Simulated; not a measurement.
# Cr chain started as a zigzag under tension and compression, part 2 of 2

Aim: how do moment and conductance of the Cr chain started as a zigzag follow its length?

DFT PBE, plane waves, PAW; relaxation of a chain's period (the session's first sound run).

So far, conductance of the lead as this run defines it (G₀): step 4 (At a set period, period over the relaxed period 0.88 …) 1.00; step 6 (other starting moments, period over the relaxed period 0.92 …) 1.00; step 8 (other starting moments, period over the relaxed period 0.96 …) 1.00; step 10 (other starting moments, period over the relaxed period 1 …) 1.06; step 12 (other starting moments, period over the relaxed period 1.04 …) 1.22.

In doubt: warnings of the run leave room for a lower electronic state, so energies may not be the lowest and differences between runs may mislead.

## Step 13: At a strained period, period over the relaxed period 1.08, k-mesh 1×1×14

This step: DFT PBE, plane waves, PAW; relaxation at a fixed period.

The period is set to 1.08 times the relaxed one and the atoms relax within it: the two rows can move towards or away from each other, so bond angles take up part of the strain.

The cell differs from the one that the last finished run ended in (c 5.505 → 5.716 Å).

Input file input.yaml:

```yaml
crystal:
  lattice:
    - [9.0, 0.0, 0.0]
    - [0.0, 7.5, 0.0]
    - [0.0, 0.0, 5.716458137]
  atoms:
    - { symbol: Cr, position: [0.45345501, 0.5, 0.0], spin: 4.19 }
    - { symbol: Cr, position: [0.54654499, 0.5, 0.5], spin: 4.19 }
magnetization:
  spin_polarized: true
kpoints:
  mp_grid: { grid: [1, 1, 14] }
scf:
  occupations: { method: fermi_dirac, width: 0.05 }
hamiltonian:
  xc: pbe
relax:
  max_steps: 40
```

Launch:

```sh
$ dft run input.yaml --threads 4 --pin off --max-ram 8192MiB --backend cpu --events-out ev --progress --plain --runs-dir out
```

Wall time 7.3 s (4 threads of Arm Neoverse V2, shared host); peak memory 0.65 GiB; 27 s of CPU time.

The relaxation ends 16 meV an atom lower, with a largest force component of 0.0081 eV/Å.

## Step 14: The chain at a fixed length, period over the relaxed period 1.08, k-mesh 1×1×14

This step: DFT PBE, plane waves, PAW; channels and complex bands of a perfect chain.

The period is set to 1.08 times the relaxed one: the two rows can move towards or away from each other, so bond angles take up part of the strain.

input.yaml, the sections that differ from step 13:

```yaml
crystal:
  lattice:
    - [9.0, 0.0, 0.0]
    - [0.0, 7.5, 0.0]
    - [0.0, 0.0, 5.716458137]
  atoms:
    - { symbol: Cr, position: [0.4695184126, 0.5, 0.0], spin: 4.3 }
    - { symbol: Cr, position: [0.5304815874, 0.5, 0.5], spin: 4.3 }
output:
  transmission:
    e_range: [-2, 2]
    de: 0.035
    kmesh: [1, 1]
    reduced_basis: true
    leads: [[0, 0]]
  stress: true
# magnetization, kpoints, scf, hamiltonian: as in step 13
# relax: removed
```

Run time: 45 s. Hardware: 4 threads; peak memory 0.65 GiB.

At the computed energy nearest the Fermi level there are 2 spin-up and 1 spin-down channels, and the thermal average gives 1.36 G₀. The change of length costs 0.070 eV a cell and leaves an absolute moment of 10.23 μB a cell.

## Step 15: At a strained period, period over the relaxed period 1.13, k-mesh 1×1×14

This step: DFT PBE, plane waves, PAW; relaxation at a fixed period.

The period is set to 1.13 times the relaxed one and the atoms relax within it: the two rows can move towards or away from each other, so bond angles take up part of the strain.

The cell differs from the one that the last finished run ended in (c 5.716 → 5.981 Å).

input.yaml, the sections that differ from step 14:

```yaml
crystal:
  lattice:
    - [9.0, 0.0, 0.0]
    - [0.0, 7.5, 0.0]
    - [0.0, 0.0, 5.9811089767]
  atoms:
    - { symbol: Cr, position: [0.45345501, 0.5, 0.0], spin: 4.19 }
    - { symbol: Cr, position: [0.54654499, 0.5, 0.5], spin: 4.19 }
relax:
  max_steps: 40
# magnetization, kpoints, scf, hamiltonian: as in step 14
# output: removed
```

The job ended after 8.4 s (4 threads; peak memory 0.66 GiB; 31 s of CPU time).

The relaxation ends 30 meV an atom lower, with a largest force component of 0.0027 eV/Å.

## Step 16: At a set period, period over the relaxed period 1.13, k-mesh 1×1×14

This step: DFT PBE, plane waves, PAW; channels and complex bands of a perfect chain.

The period is set to 1.13 times the relaxed one: the two rows can move towards or away from each other, so bond angles take up part of the strain.

input.yaml, the sections that differ from step 15:

```yaml
crystal:
  lattice:
    - [9.0, 0.0, 0.0]
    - [0.0, 7.5, 0.0]
    - [0.0, 0.0, 5.9811089767]
  atoms:
    - { symbol: Cr, position: [0.4811177838, 0.5, 0.0], spin: 4.39 }
    - { symbol: Cr, position: [0.5188822162, 0.5, 0.5], spin: 4.39 }
output:
  transmission:
    e_range: [-2, 2]
    de: 0.035
    kmesh: [1, 1]
    reduced_basis: true
    leads: [[0, 0]]
  stress: true
# magnetization, kpoints, scf, hamiltonian: as in step 15
# relax: removed
```

It took 35 s on 4 threads; peak memory 0.67 GiB.

At the computed energy nearest the Fermi level there are 2 spin-up and 1 spin-down channels, and the thermal average gives 1.40 G₀. The change of length costs 0.169 eV a cell and leaves an absolute moment of 10.31 μB a cell.

Between step 14 and this run (other starting moments and period over the relaxed period 1.13) the value for the conductance of the lead as this run defines it moves from 1.36 G₀ to 1.40 G₀ (+3 %).

## Step 17: Strain along the wire, period over the relaxed period 1.2, k-mesh 1×1×13

This step: DFT PBE, plane waves, PAW; relaxation at a fixed period.

The period is set to 1.2 times the relaxed one and the atoms relax within it: the two rows can move towards or away from each other, so bond angles take up part of the strain.

The cell differs from the one that the last finished run ended in (c 5.981 → 6.352 Å).

input.yaml, the sections that differ from step 16:

```yaml
crystal:
  lattice:
    - [9.0, 0.0, 0.0]
    - [0.0, 7.5, 0.0]
    - [0.0, 0.0, 6.3516201522]
  atoms:
    - { symbol: Cr, position: [0.45345501, 0.5, 0.0], spin: 4.19 }
    - { symbol: Cr, position: [0.54654499, 0.5, 0.5], spin: 4.19 }
kpoints:
  mp_grid: { grid: [1, 1, 13] }
relax:
  max_steps: 40
# magnetization, scf, hamiltonian: as in step 16
# output: removed
```

The job ended after 10 s (4 threads; peak memory 0.69 GiB).

The relaxation ends 47 meV an atom lower, with a largest force component of 0.0015 eV/Å.

## Step 18: The chain at a fixed length, period over the relaxed period 1.2, k-mesh 1×1×13

This step: DFT PBE, plane waves, PAW; channels and complex bands of a perfect chain.

The period is set to 1.2 times the relaxed one: the two rows can move towards or away from each other, so bond angles take up part of the strain.

input.yaml, the sections that differ from step 17:

```yaml
crystal:
  lattice:
    - [9.0, 0.0, 0.0]
    - [0.0, 7.5, 0.0]
    - [0.0, 0.0, 6.3516201522]
  atoms:
    - { symbol: Cr, position: [0.5004165515, 0.5, 0.0], spin: 4.51 }
    - { symbol: Cr, position: [0.4995834485, 0.5, 0.5], spin: 4.51 }
output:
  transmission:
    e_range: [-2, 2]
    de: 0.035
    kmesh: [1, 1]
    reduced_basis: true
    leads: [[0, 0]]
  stress: true
# magnetization, kpoints, scf, hamiltonian: as in step 17
# relax: removed
```

Elapsed: 32 s, on 4 threads; peak memory 0.69 GiB.

At the computed energy nearest the Fermi level there are 3 spin-up and 1 spin-down channels, and the thermal average gives 1.49 G₀. The change of length costs 0.347 eV a cell and leaves an absolute moment of 10.40 μB a cell.

## Step 19: At a strained period, period over the relaxed period 1.3, k-mesh 1×1×12

This step: DFT PBE, plane waves, PAW; relaxation at a fixed period.

The period is set to 1.3 times the relaxed one and the atoms relax within it: the two rows can move towards or away from each other, so bond angles take up part of the strain.

The cell differs from the one that the last finished run ended in (c 6.352 → 6.881 Å).

input.yaml, the sections that differ from step 18:

```yaml
crystal:
  lattice:
    - [9.0, 0.0, 0.0]
    - [0.0, 7.5, 0.0]
    - [0.0, 0.0, 6.8809218316]
  atoms:
    - { symbol: Cr, position: [0.45345501, 0.5, 0.0], spin: 4.19 }
    - { symbol: Cr, position: [0.54654499, 0.5, 0.5], spin: 4.19 }
kpoints:
  mp_grid: { grid: [1, 1, 12] }
relax:
  max_steps: 40
# magnetization, scf, hamiltonian: as in step 18
# output: removed
```

It took 12 s on 4 threads; peak memory 0.73 GiB.

The relaxation ends 51 meV an atom lower, with a largest force component of 0.0030 eV/Å.

## Step 20: Side by side

Times are for 4 threads of Arm Neoverse V2, shared host. The series side by side:

```
no.  period over the relaxed period  k-mesh  free energy less the lowest (eV)  total moment (μB)   time  memory (GiB)
  1                            0.88  1×1×18                           0.09825              10.07  9.2 s          0.61
  2                            0.92  1×1×17                           0.05534              10.03  6.7 s          0.61
  3                            0.96  1×1×16                           0.01580              10.10  5.8 s          0.62
  4                               1  1×1×16                                 0              10.13  3.5 s          0.64
  5                            1.04  1×1×15                           0.01695              10.21  6.8 s          0.64
  6                            1.08  1×1×14                           0.06553              10.22  7.3 s          0.65
  7                            1.13  1×1×14                            0.1621              10.31  8.4 s          0.66
  8                             1.2  1×1×13                            0.3383              10.40   10 s          0.69
  9                             1.3  1×1×12                            0.6434              10.64   12 s          0.73
```

## Step 21: The chain at a fixed length, period over the relaxed period 1.3, k-mesh 1×1×12

This step: DFT PBE, plane waves, PAW; channels and complex bands of a perfect chain.

The period is set to 1.3 times the relaxed one: the two rows can move towards or away from each other, so bond angles take up part of the strain.

input.yaml, the sections that differ from step 19:

```yaml
crystal:
  lattice:
    - [9.0, 0.0, 0.0]
    - [0.0, 7.5, 0.0]
    - [0.0, 0.0, 6.8809218316]
  atoms:
    - { symbol: Cr, position: [0.4988948982, 0.5, 0.0], spin: 4.72 }
    - { symbol: Cr, position: [0.5011051018, 0.5, 0.5], spin: 4.72 }
output:
  transmission:
    e_range: [-2, 2]
    de: 0.035
    kmesh: [1, 1]
    reduced_basis: true
    leads: [[0, 0]]
  stress: true
# magnetization, kpoints, scf, hamiltonian: as in step 19
# relax: removed
```

The job ended after 44 s (4 threads; peak memory 0.72 GiB).

At the computed energy nearest the Fermi level there are 1 spin-up and 1 spin-down channels, and the thermal average gives 1.07 G₀. The change of length costs 0.653 eV a cell and leaves an absolute moment of 10.64 μB a cell.

## Step 22: Side by side

Times are for 4 threads of Arm Neoverse V2, shared host. The series side by side:

```
no.  period over the relaxed period  conductance of the lead as this run defines it (G₀)  absolute moment (μB)  energy at zero smearing less the lowest (eV)  time  memory (GiB)
  1                            0.88                                                1.000                 10.07                                       0.09539  52 s          0.69
  2                            0.92                                                1.000                 10.03                                       0.05288  49 s          0.67
  3                            0.96                                                1.001                 10.10                                       0.01367  50 s           0.7
  4                               1                                                1.061                 10.13                                             0  45 s          0.66
  5                            1.04                                                1.217                 10.21                                       0.01908  43 s          0.65
  6                            1.08                                                1.360                 10.23                                       0.06950  45 s          0.65
  7                            1.13                                                1.404                 10.31                                        0.1687  35 s          0.67
  8                             1.2                                                1.485                 10.40                                        0.3468  32 s          0.69
  9                             1.3                                                1.074                 10.64                                        0.6527  44 s          0.72
```

## Step 23: The same system on other settings

This step: DFT PBE, plane waves, PAW; channels and complex bands of a perfect chain; changed: output.transmission.temperature = 150.0, output.transmission.reduced_basis = false.

The atoms of the run at the relaxed period are kept and the input is varied, to see whether the result depends on it.

input.yaml, the sections that differ from step 21:

```yaml
crystal:
  lattice:
    - [9.0, 0.0, 0.0]
    - [0.0, 7.5, 0.0]
    - [0.0, 0.0, 5.2930167935]
  atoms:
    - { symbol: Cr, position: [0.45345501, 0.5, 0.0], spin: 4.2 }
    - { symbol: Cr, position: [0.54654499, 0.5, 0.5], spin: 4.2 }
kpoints:
  mp_grid: { grid: [1, 1, 16] }
output:
  transmission:
    e_range: [-2, 2]
    de: 0.035
    kmesh: [1, 1]
    reduced_basis: false
    leads: [[0, 0]]
    temperature: 150.0
  stress: true
# magnetization, scf, hamiltonian: as in step 21
```

The job ended after 6 min (4 threads; peak memory 4.6 GiB).

Numbers from this step:

| Quantity | Value |
| --- | --- |
| energy at zero smearing | -6748.6836 eV |
| total moment | 10.13 μB |
| absolute moment | 10.13 μB |

The open channels of the lead by energy, zero at the Fermi level:

```
energy (eV)  spin up  spin down
     -2.000        1          0
     -1.895        1          0
     -1.790        1          0
     -1.685        1          0
     -1.615        1          0
     -1.510        1          0
     -1.405        2          0
     -1.300        4          1
     -1.195        4          1
     -1.090        4          1
     -0.985        4          1
     -0.915        4          1
     -0.810        5          1
     -0.705        6          1
     -0.600        3          1
     -0.495        3          1
     -0.390        2          1
     -0.285        2          1
     -0.215        2          1
     -0.110        2          1
     -0.005        1          1
      0.100        1          1
      0.205        1          1
      0.310        1          1
      0.415        1          1
      0.485        1          1
      0.590        1          1
      0.695        1          1
      0.800        1          1
      0.905        1          1
      1.010        2          1
      1.115        2          1
      1.185        0          1
      1.290        0          1
      1.395        0          1
      1.500        2          1
      1.605        3          1
      1.710        3          3
      1.815        3          3
      1.885        3          3
```

It took 6 min against 45 s for the run it varies; the program gives no conductance for this window, step and temperature, so that result is lost.

The total moment, absolute moment, channels at the energy nearest the Fermi level, spin up and channels at the energy nearest the Fermi level, spin down stay within 0.2 % plus 0.001 of the run it varies.

## Step 24: Outcome

| Quantity | Value |
| --- | --- |
| relaxed cell length | 5.293 Å |
| conductance at period × 0.88 | 1.00 G₀ |
| conductance at period × 1.0 | 1.06 G₀ |
| conductance at period × 1.13 | 1.40 G₀ |
| conductance at period × 1.3 | 1.07 G₀ |
| absolute moment at period × 0.88 | 10.1 μB |
| absolute moment at period × 1.0 | 10.1 μB |
| absolute moment at period × 1.3 | 10.6 μB |

**Reading.** The moment is 10.07 μB at the shortest period and 10.64 μB at the longest. At the relaxed period it forms two rows 0.84 Å apart, with 2.78 Å between atoms of unlike rows and 5.29 Å along a row: a zigzag. Transport is coherent and elastic here: the atoms are frozen, so scattering by vibrations plays no part. No search over magnetic orders was made; another may lie lower. One term of the program's error estimate for a conductance, of a junction or of the perfect wire, reaches 17 % in this session. The program warns that another magnetic order came up in at least one run, so relaxation and transmission may not share one magnetic state, and it may not be the lowest.

[Logs are printed without paths, hosts, clocks, repeated set-up lines and the standing remarks that a program may print on its own settings, such as how far it seeks lower states.]

[Hosts, paths, dates, database ids (printed as entryN), source tags and the programs' standing remarks are cut or masked in the printed files.]
